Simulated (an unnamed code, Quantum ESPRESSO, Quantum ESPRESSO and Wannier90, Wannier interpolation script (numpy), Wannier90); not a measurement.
# 1T FeS2 monolayer: intrinsic Hall effects

Wanted: a Wannier model of 1T FeS2 monolayer with spin–orbit coupling, checked against the run, and its Hall response.

Calculated with Quantum ESPRESSO and Wannier90; PBE, plane waves, spinors with spin–orbit coupling; Wannier interpolation.

## Step 1: Set-up

The cell holds 3 atoms: 1 Fe and 2 S. Cell: a = 3.252 Å, b = 3.252 Å, c = 15.740 Å, α = 90.0°, β = 90.0°, γ = 120.0°. own sheet built from covalent radii, 13 A of vacuum; start for a relaxation. Vacuum lies along c.

Coordinates:

```cif
data_structure
_symmetry_space_group_name_H-M 'P 1'
_symmetry_Int_Tables_number 1
_cell_length_a 3.2516
_cell_length_b 3.2516
_cell_length_c 15.7400
_cell_angle_alpha 90.000
_cell_angle_beta 90.000
_cell_angle_gamma 120.000
_cell_volume 144.13
loop_
_atom_site_label
_atom_site_type_symbol
_atom_site_fract_x
_atom_site_fract_y
_atom_site_fract_z
_atom_site_occupancy
Fe1 Fe 0.00000 0.00000 0.50000 1
S2 S 0.33333 0.66667 0.58688 1
S3 S 0.66667 0.33333 0.41312 1
```

 

## Step 2: Coarse relaxation

The built sheet is only a guess, so atoms and in-plane cell are relaxed first, cheaply: no spin–orbit coupling and a coarse mesh. The height of the cell is held.

File input.yaml:

```yaml
crystal:
  lattice:
    - [3.25164, 0.0, 0.0]
    - [-1.62582, 2.816003, 0.0]
    - [0.0, 0.0, 15.74]
  atoms:
    - { symbol: Fe, position: [0.0, 0.0, 0.5], spin: 4.0 }
    - { symbol: S, position: [0.33333333, 0.66666667, 0.58688119] }
    - { symbol: S, position: [0.66666667, 0.33333333, 0.41311881] }
magnetization:
  spin_polarized: true
kpoints:
  mp_grid: { grid: [6, 6, 1] }
scf:
  occupations: { method: fermi_dirac, width: 0.05 }
  max_iter: 100
hamiltonian:
  xc: pbe
relax:
  adjacent_minimum: "off"
  f_tol: 0.05
  max_steps: 40
  cell: { fix: [c, alpha, beta] }
```

Started as:

```sh
$ dft run input.yaml --threads 4 --pin off --max-ram 10240MiB --backend cpu --events-out ev --progress --plain --runs-dir out
```

Numbers of over 12 decimals in the logs are rounded to 6 here.

The program printed:

```text
Engine: dft, aarch64-unknown-linux-gnu
Pseudopotentials: kind: paw
Pseudopotential: Fe, paw, valence charge 16, recommended cutoff 420 eV (normal), Fe.paw
Pseudopotential: S, paw, valence charge 6, recommended cutoff 420 eV (normal), S.paw
Functional definition: PBE
  parameter kappa = 0.804
  parameter beta = 0.066725
[...]
F+E_penalty+E_count = -6285.57733721 eV   max|allowed force component| = 1.037e-2 eV/Å   (the final SCF, on the basis selected at the relaxed cell)
  cell:  # Å, volume = 139.0322 Å³
    - [3.193670, 0, 0]
    - [-1.596835, 2.765799, 0]
    - [0, 0, 15.74]
  atoms:
    - { symbol: Fe, position: [0, 0, 0.5] }
    - { symbol: S, position: [0.333333, 0.666667, 0.584620] }
    - { symbol: S, position: [0.666667, 0.333333, 0.415380] }
[key lines of the parts left out:]
SCF converged after 8 iterations
Magnetization: 1.7469 μB (14.8734 up, 13.1266 down)
Free energy (F): -6285.577337 eV
Fermi energy:    -0.290535 eV
P = ⅓ Tr σ = 0.0067 GPa (0.067 kbar)
```

Wall time 4.9 s (4 threads of Arm Neoverse V2, shared host); peak memory 0.42 GiB; 16 s of CPU time.

Step by step:

| step | energy less that of the first step (eV) | largest force component (eV/Å) | pressure (GPa) | volume (Å³) |
| --- | --- | --- | --- | --- |
| 1 | 0.0000 | 0.7105 | -2.05 | 144.13 |
| 2 | -0.0492 | 0.2175 | -0.83 | 142.23 |
| 3 | -0.0586 | 0.0455 | 0.02 | 139.58 |
| 4 | -0.0591 | 0.0103 | 0.01 | 139.03 |
| 5* | -0.0588 | 0.0104 | 0.01 | 139.03 |

Relaxation steps marked * repeat the geometry before them on a plane-wave basis chosen anew for their cell, so energy and pressure can jump there.

The run keeps the 12 symmetry operations that it works with, so distortions that break them were not tested.

| cell as run | before | after | change |
| --- | --- | --- | --- |
| a (Å) | 3.252 | 3.194 | -1.8 % |
| b (Å) | 3.252 | 3.194 | -1.8 % |

The atoms that moved most (Å, along periodic axes as changes of fractional coordinates times the final cell, across vacuum about the mean position):

| atom | dx | dy | dz | length |
| --- | --- | --- | --- | --- |
| S2 | 0.000 | 0.000 | -0.036 | 0.036 |
| S3 | 0.000 | 0.000 | 0.036 | 0.036 |

Final coordinates:

```
Fe S
1.0
     3.19367    0.00000    0.00000
    -1.59683    2.76580    0.00000
     0.00000    0.00000   15.74000
Fe S
1 2
Cartesian
  0.0000 0.0000 7.8700
  0.0000 1.8439 9.2019
  1.5968 0.9219 6.5381
```

## Step 3: Relaxation

A finer mesh and a tighter force limit finish the relaxation; a new start also renews the basis for the changed cell.

input.yaml, the sections that differ from step 2:

```yaml
crystal:
  lattice:
    - [3.1936695151, 0.0, 0.0]
    - [-1.5968347575, 2.7657989314, 0.0]
    - [0.0, 0.0, 15.74]
  atoms:
    - { symbol: Fe, position: [0.0, 0.0, 0.5], spin: 4.0 }
    - { symbol: S, position: [0.3333333333, 0.6666666667, 0.5846201504] }
    - { symbol: S, position: [0.6666666667, 0.3333333333, 0.4153798496] }
kpoints:
  mp_grid: { grid: [9, 9, 1] }
relax:
  adjacent_minimum: "off"
  f_tol: 0.01
  max_steps: 60
  cell: { fix: [c, alpha, beta] }
# magnetization, scf, hamiltonian: as in step 2
```

The program printed:

```text
[...]
Crystal: 3 atoms, lattice volume = 139.032 Å³
Basis set: ecut = 420 eV, 2753 PW (Γ), exchange–correlation on 48×48×216 points (8 copies of the dense FFT grid, shifted against one another)
Bands: 20, of which v1, the nominal top of the filled ones, is band 14 counted from 1 (13 counted from 0)
Symmetry: 12 space group operations
[...]
P = ⅓ Tr σ = -0.0114 GPa (-0.114 kbar)
--- Relaxed structure (3 steps of the walk, 3 accepted, 1 SCFs on fresh bases) ---
[...]
cell:  # Å, volume = 139.5302 Å³
    - [3.199384, -2.8919228455053677e-11, 0]
    - [-1.599692, 2.770748, 0]
    - [0, 0, 15.74]
  atoms:
    - { symbol: Fe, position: [0, 0, 0.5] }
    - { symbol: S, position: [0.333333, 0.666667, 0.584532] }
    - { symbol: S, position: [0.666667, 0.333333, 0.415468] }
[key lines of the parts left out:]
SCF converged after 9 iterations
Magnetization: 1.8110 μB (14.9055 up, 13.0945 down)
Free energy (F): -6285.582898 eV
Fermi energy:    -0.327163 eV
```

Run time: 5.3 s. Hardware: 4 threads; peak memory 0.46 GiB; 18 s of CPU time.

Step by step:

| step | energy less that of the first step (eV) | largest force component (eV/Å) | pressure (GPa) | volume (Å³) |
| --- | --- | --- | --- | --- |
| 1 | 0.0000 | 0.0109 | 0.09 | 139.03 |
| 2 | -0.0001 | 0.0101 | 0.04 | 139.38 |
| 3 | -0.0001 | 0.0056 | -0.01 | 139.53 |
| 4* | -0.0002 | 0.0056 | -0.01 | 139.53 |

Relaxation steps marked * repeat the geometry before them on a plane-wave basis chosen anew for their cell, so energy and pressure can jump there.

The run keeps the 12 symmetry operations that it works with, so distortions that break them were not tested.

| cell as run | before | after | change |
| --- | --- | --- | --- |
| a (Å) | 3.194 | 3.199 | +0.2 % |
| b (Å) | 3.194 | 3.199 | +0.2 % |

The relaxed structure:

```xyz
3
Lattice="3.1994 0.0000 0.0000 -1.5997 2.7707 0.0000 0.0000 0.0000 15.7400" Properties=species:S:1:pos:R:3
Fe    0.0000    0.0000    7.8700
S     0.0000    1.8472    9.2005
S     1.5997    0.9236    6.5395
```

The relaxations use PAW potentials, the runs below norm-conserving ones.

## Step 4: The state with spin–orbit coupling

Anomalous and spin Hall currents need spin–orbit coupling here, so the states are spinors from the start. The run fixes the density and the energy scale for the windows of the Wannier step. With the coupling on, the direction of the moments lowers the symmetry and decides which components may be finite.

Starting order: parallel moments, majority spin along (0.00, 0.00, 1.00).

File scf.in:

```
&control
  calculation = 'scf', prefix = 'w', outdir = './tmp', pseudo_dir = './pseudo'
/
&system
  ibrav = 0, nat = 3, ntyp = 2
  ecutwfc = 77
  occupations = 'smearing', smearing = 'fd', degauss = 0.003675
  nbnd = 39
  noncolin = .true., lspinorb = .true.
  starting_magnetization(1) = 0.375, angle1(1) = 0.0000, angle2(1) = 0.0000
/
&electrons
  conv_thr = 1e-09, mixing_beta = 0.4, mixing_mode = 'plain', electron_maxstep = 100
/
CELL_PARAMETERS angstrom
 3.19938390 -0.00000000 -0.00000000
 -1.59969195 2.77074773 0.00000000
 -0.00000000 -0.00000000 15.74000000
ATOMIC_SPECIES
 Fe 1.0 Fe.upf
 S 1.0 S.upf
ATOMIC_POSITIONS crystal
 Fe -0.00000000 0.00000000 0.50000000
 S 0.33333333 0.66666667 0.58453167
 S 0.66666667 0.33333333 0.41546833
K_POINTS automatic
 8 8 1 0 0 0
```

Started as:

```sh
$ OMP_NUM_THREADS=1 mpirun -n 4 pw.x -nk 4 -in scf.in > scf.out
```

The program printed:

```text
[excerpt: banner, timings and solver notes left out]
Program PWSCF v.7.5 starts
     bravais-lattice index     =            0
     lattice parameter (alat)  =       6.0460  a.u.
     unit-cell volume          =     941.5961 (a.u.)^3
     number of atoms/cell      =            3
     number of atomic types    =            2
     number of electrons       =        28.00
     number of Kohn-Sham states=           39
     kinetic-energy cutoff     =      77.0000  Ry
     charge density cutoff     =     308.0000  Ry
     scf convergence threshold =      1.0E-09
     mixing beta               =       0.4000
     number of iterations used =            8  plain     mixing
     Exchange-correlation= PBE
                           (   1   4   3   4   0   0   0)
     Noncollinear calculation with spin-orbit
     celldm(1)=   6.045959  celldm(2)=   0.000000  celldm(3)=   0.000000
     celldm(4)=   0.000000  celldm(5)=   0.000000  celldm(6)=   0.000000
     crystal axes: (cart. coord. in units of alat)
               a(1) = (   1.000000  -0.000000  -0.000000 )
               a(2) = (  -0.500000   0.866025   0.000000 )
               a(3) = (  -0.000000  -0.000000   4.919697 )
     reciprocal axes: (cart. coord. in units 2 pi/alat)
               b(1) = (  1.000000  0.577350  0.000000 )
               b(2) = (  0.000000  1.154701  0.000000 )
               b(3) = (  0.000000  0.000000  0.203265 )
     PseudoPot. # 1 for Fe read from file:
     ./pseudo/Fe.upf
     Pseudo is Norm-conserving + core correction, Zval = 16.0
     Generated using ONCVPSP code by D. R. Hamann
     PseudoPot. # 2 for S  read from file:
     ./pseudo/S.upf
     Pseudo is Norm-conserving + core correction, Zval =  6.0
     Generated using ONCVPSP code by D. R. Hamann
     atomic species   valence    mass     pseudopotential
     Fe               16.00     1.00000     Fe( 1.00)
     S                 6.00     1.00000     S ( 1.00)
     12 Sym. Ops., with inversion, found
   Cartesian axes
     site n.     atom                  positions (alat units)
         1        Fe     tau(   1) = (  -0.0000000   0.0000000   2.4598486  )
         2        S      tau(   2) = (  -0.0000000   0.5773503   2.8757188  )
         3        S      tau(   3) = (   0.5000000   0.2886751   2.0439784  )
     number of k points=    10  Fermi-Dirac smearing, width (Ry)=  0.0037
                       cart. coord. in units 2pi/alat
        k(    1) = (   0.0000000   0.0000000   0.0000000), wk =   0.0156250
[... cut ...]
    -1.9394  -1.5206  -1.1332  -0.6980   0.0607   0.2244   0.5602   1.2060
     1.2742   1.9169   6.1055   6.2333   6.6076   6.6667   7.2547
          k = 0.1250 0.5052 0.0000 ( 10724 PWs)   bands (ev):
   -88.8033 -87.0119 -55.7276 -55.0684 -54.5091 -53.2018 -52.8792 -52.5241
   -13.0571 -12.9876 -12.7210 -12.6352  -6.5758  -6.3081  -5.5327  -5.3581
    -4.4396  -4.2741  -3.8187  -3.6797  -3.4247  -3.0252  -2.9315  -2.6156
    -2.2364  -2.0600  -1.5813  -0.6868  -0.1890   0.1256   0.8117   1.2730
     1.5336   2.0646   5.7791   5.9901   6.9230   7.0359   7.7594
          k = 0.2500 0.4330 0.0000 ( 10736 PWs)   bands (ev):
   -88.8033 -87.0119 -55.7276 -55.0684 -54.5092 -53.2018 -52.8792 -52.5242
   -13.1348 -13.0660 -12.6639 -12.5771  -5.8572  -5.7791  -5.5960  -5.4400
    -4.6263  -4.2927  -4.1258  -4.0957  -3.6756  -3.5798  -3.0175  -2.5740
    -2.1844  -1.9711  -1.3444  -0.3838  -0.0982   0.1130   0.2079   1.0065
     1.2104   1.9700   6.6263   6.6378   6.7870   6.8462   8.2061
          k = 0.2500 0.5774 0.0000 ( 10738 PWs)   bands (ev):
   -88.8032 -87.0117 -55.7290 -55.0684 -54.5109 -53.2032 -52.8789 -52.5262
   -12.7178 -12.6520 -12.6460 -12.5640  -6.2074  -5.9530  -5.6245  -5.3456
    -5.1034  -4.7817  -4.1003  -3.8155  -3.7997  -3.4570  -3.1978  -3.0454
    -2.3047  -1.8056  -1.6280  -0.4228  -0.0170   0.0799   0.4280   0.9160
     1.1851   1.6918   6.2820   6.5419   7.5375   7.6484   7.6578
     the Fermi energy is    -0.2374 ev
!    total energy              =    -294.85412966 Ry
     estimated scf accuracy    <          6.6E-10 Ry
     smearing contrib. (-TS)   =      -0.00110101 Ry
     internal energy E=F+TS    =    -294.85302864 Ry
     The total energy is F=E-TS. E is the sum of the following terms:
     one-electron contribution =   -1094.86849976 Ry
     hartree contribution      =     548.96446870 Ry
     xc contribution           =     -48.14318852 Ry
     ewald contribution        =     299.19419094 Ry
     total magnetization       =    -0.00     0.00     1.82 Bohr mag/cell
     absolute magnetization    =     1.90 Bohr mag/cell
     convergence has been achieved in  16 iterations
     XML data file, charge density, pseudopotentials, collected wavefunctions
     Called by init_run:
     Called by electrons:
     Called by c_bands:
     Called by *egterg:
     Called by h_psi:
     General routines
     Parallel routines
=------------------------------------------------------------------------------=
   JOB DONE.
=------------------------------------------------------------------------------=
=------------------------------------------------------------------------------=
   JOB DONE.
=------------------------------------------------------------------------------=
```

This step gave:

```yaml
fermi_energy: -0.2374 eV
magnetization: 0, 0, 1.82 μB
absolute_magnetization: 1.9 μB
```

Spin moment in the sphere by atom:

| atom | x (μB) | y (μB) | z (μB) | size |
| --- | --- | --- | --- | --- |
| Fe1 | 0.00 | 0.00 | 1.66 | 1.66 |
| S2 | 0.00 | 0.00 | 0.03 | 0.03 |
| S3 | 0.00 | 0.00 | 0.03 | 0.03 |

The run ends ferromagnetic, in the typed pattern.

## Step 5: States along a path

A path that lies mostly off the mesh serves as the test of the interpolation.

File bands.in:

```
&control
  calculation = 'bands', prefix = 'w', outdir = './tmp', pseudo_dir = './pseudo', verbosity = 'low'
/
&system
  ibrav = 0, nat = 3, ntyp = 2
  ecutwfc = 77
  occupations = 'smearing', smearing = 'fd', degauss = 0.003675
  nbnd = 39
  noncolin = .true., lspinorb = .true.
  starting_magnetization(1) = 0.375, angle1(1) = 0.0000, angle2(1) = 0.0000
/
&electrons
  conv_thr = 1e-09, mixing_beta = 0.4, mixing_mode = 'plain', electron_maxstep = 100, diago_full_acc = .true.
/
CELL_PARAMETERS angstrom
 3.19938390 -0.00000000 -0.00000000
 -1.59969195 2.77074773 0.00000000
 -0.00000000 -0.00000000 15.74000000
ATOMIC_SPECIES
 Fe 1.0 Fe.upf
 S 1.0 S.upf
ATOMIC_POSITIONS crystal
 Fe -0.00000000 0.00000000 0.50000000
 S 0.33333333 0.66666667 0.58453167
 S 0.66666667 0.33333333 0.41546833
K_POINTS crystal_b
4
 0.00000000 0.00000000 0.00000000 10
 0.50000000 -0.00000000 -0.00000000 10
 0.33333333 0.33333333 -0.00000000 10
 0.00000000 0.00000000 0.00000000 10
```

Started as:

```sh
$ OMP_NUM_THREADS=1 mpirun -n 4 pw.x -nk 4 -in bands.in > bands.out
```

The program printed:

```text
[excerpt: banner, timings and solver notes left out]
[banner, memory and clock lines left out]
     bravais-lattice index     =            0
     lattice parameter (alat)  =       6.0460  a.u.
     unit-cell volume          =     941.5961 (a.u.)^3
     number of atoms/cell      =            3
     number of atomic types    =            2
     number of electrons       =        28.00
     number of Kohn-Sham states=           39
     kinetic-energy cutoff     =      77.0000  Ry
     charge density cutoff     =     308.0000  Ry
     Exchange-correlation= PBE
[...]
2.3466   2.4918   4.6310   4.6809   5.0771   5.0971   6.1641
          k = 0.0000 0.0000 0.0000 ( 10841 PWs)   bands (ev):
   -88.8055 -87.0142 -55.7145 -55.0688 -54.4931 -53.1888 -52.8821 -52.5062
   -15.2075 -15.1361 -13.5195 -13.4654  -6.0668  -5.7187  -4.5951  -4.5612
    -3.6538  -3.6536  -2.8396  -2.8211  -1.9929  -1.9772  -1.9592  -1.1176
    -1.1165  -0.3582  -0.1257  -0.0414  -0.0378   0.0461   1.8643   1.8974
     2.5453   2.5602   4.5609   4.6106   5.0180   5.0352   6.0903
     XML data file, pseudopotentials, collected wavefunctions
```

## Step 6: Non-self-consistent run

This interface needs every point of a uniform mesh, without symmetry, and many empty states for the outer window.

File nscf.in:

```
&control
  calculation = 'nscf', prefix = 'w', outdir = './tmp', pseudo_dir = './pseudo', verbosity = 'low'
/
&system
  ibrav = 0, nat = 3, ntyp = 2
  ecutwfc = 77
  occupations = 'smearing', smearing = 'fd', degauss = 0.003675
  nbnd = 102
  noncolin = .true., lspinorb = .true.
  starting_magnetization(1) = 0.375, angle1(1) = 0.0000, angle2(1) = 0.0000
  nosym = .true., noinv = .true.
/
&electrons
  conv_thr = 1e-09, mixing_beta = 0.4, mixing_mode = 'plain', electron_maxstep = 100, diago_full_acc = .true.
/
CELL_PARAMETERS angstrom
 3.19938390 -0.00000000 -0.00000000
 -1.59969195 2.77074773 0.00000000
 -0.00000000 -0.00000000 15.74000000
ATOMIC_SPECIES
 Fe 1.0 Fe.upf
 S 1.0 S.upf
ATOMIC_POSITIONS crystal
 Fe -0.00000000 0.00000000 0.50000000
 S 0.33333333 0.66666667 0.58453167
 S 0.66666667 0.33333333 0.41546833
K_POINTS crystal
25
 0.0000000000 0.0000000000 0.0000000000 0.04000000
 0.0000000000 0.2000000000 0.0000000000 0.04000000
 0.0000000000 0.4000000000 0.0000000000 0.04000000
 ... (the rest of the uniform mesh)
```

Started as:

```sh
$ OMP_NUM_THREADS=1 mpirun -n 4 pw.x -nk 4 -in nscf.in > nscf.out
```

The program printed:

```text
[excerpt: banner, timings and solver notes left out]
[banner, memory and clock lines left out]
     bravais-lattice index     =            0
     lattice parameter (alat)  =       6.0460  a.u.
     unit-cell volume          =     941.5961 (a.u.)^3
     number of atoms/cell      =            3
     number of atomic types    =            2
     number of electrons       =        28.00
     number of Kohn-Sham states=          102
     kinetic-energy cutoff     =      77.0000  Ry
     charge density cutoff     =     308.0000  Ry
[...]
15.2577  15.3003  15.3081  15.3423  15.5778  15.6329  15.9132  15.9552
    16.0807  16.1316  16.3809  16.4359  16.9750  17.0009  17.2401  17.3312
    18.4346  18.4658  18.5909  18.6323  19.8839  19.9658  20.0784  20.0964
    20.1415  20.1787  20.2252  20.3084  21.5673  21.7549  21.8982  21.9778
    22.1141  22.1671  23.2916  23.4271  23.5737  23.6625
     the Fermi energy is    -0.2152 ev
     (compare with:    -0.2374 eV, computed in scf)
     XML data file, pseudopotentials, collected wavefunctions
```

## Step 7: Overlaps, projections and spin matrices

Overlaps between neighbouring points give spreads and the position operator; the spin matrices serve the spin current.

File pw2wan.in:

```
&inputpp
  outdir = './tmp', prefix = 'w', seedname = 'w'
  write_mmn = .true., write_amn = .true., write_spn = .true., spn_formatted = .true.
/
```

Started as:

```sh
$ OMP_NUM_THREADS=1 mpirun -n 4 pw2wannier90.x -in pw2wan.in > pw2wannier90.out
```

The program printed:

```text
[excerpt: banner, timings and solver notes left out]
[banner, memory and clock lines left out]
     Reading nscf_save data
     ./tmp/w.save/
     IMPORTANT: XC functional enforced from input :
     Exchange-correlation= PBE
                           (   1   4   3   4   0   0   0)
     Any further DFT definition will be discarded
     Please, verify this is what you really want
     Reading collected, re-writing distributed wavefunctions
      Spin CASE ( non-collinear )
  Wannier mode is: standalone
  -----------------
  *** Reading nnkp
  -----------------
[...]
-0.000000    0.000000    2.459849  2  1  1    1.000000
[... cut ...]
  *** Compute  A projections
  Number of local k points =       25
  AMN calculated
  ---------------
  *** Compute  M
  ---------------
  Number of local k points =       25
  MMN calculated
  ------------------
  *** Compute  Spin
  ------------------
  Number of local k points =       25
  SPIN calculated
  *** Orbital terms are not computed
  *** SHC terms are not computed
  ----------------
  *** Write bands
  ----------------
  *** Plot info is not printed
  *** Parity info is not printed
  ------------
  *** Stop pp
  ------------
     Internal routines:
     Internal routines:
```

(Continued in part 2 of 3.)

[Logs and program files are shortened in this print: banners, set-up blocks, solver, clock and traceback lines can be left out without a mark of their own.]

[Logs are printed without paths, hosts, clocks, repeated set-up lines and the standing remarks that a program may print on its own settings, such as how far it seeks lower states.]

[Hosts, paths, dates, database ids (printed as entryN), source tags and the programs' standing remarks are cut or masked in the printed files.]

[Where a cell is said to come from a database of computed structures, the database is the Materials Project.]

[Lattice constants of own cells that a recipe calls measured were typed without a cited source.]
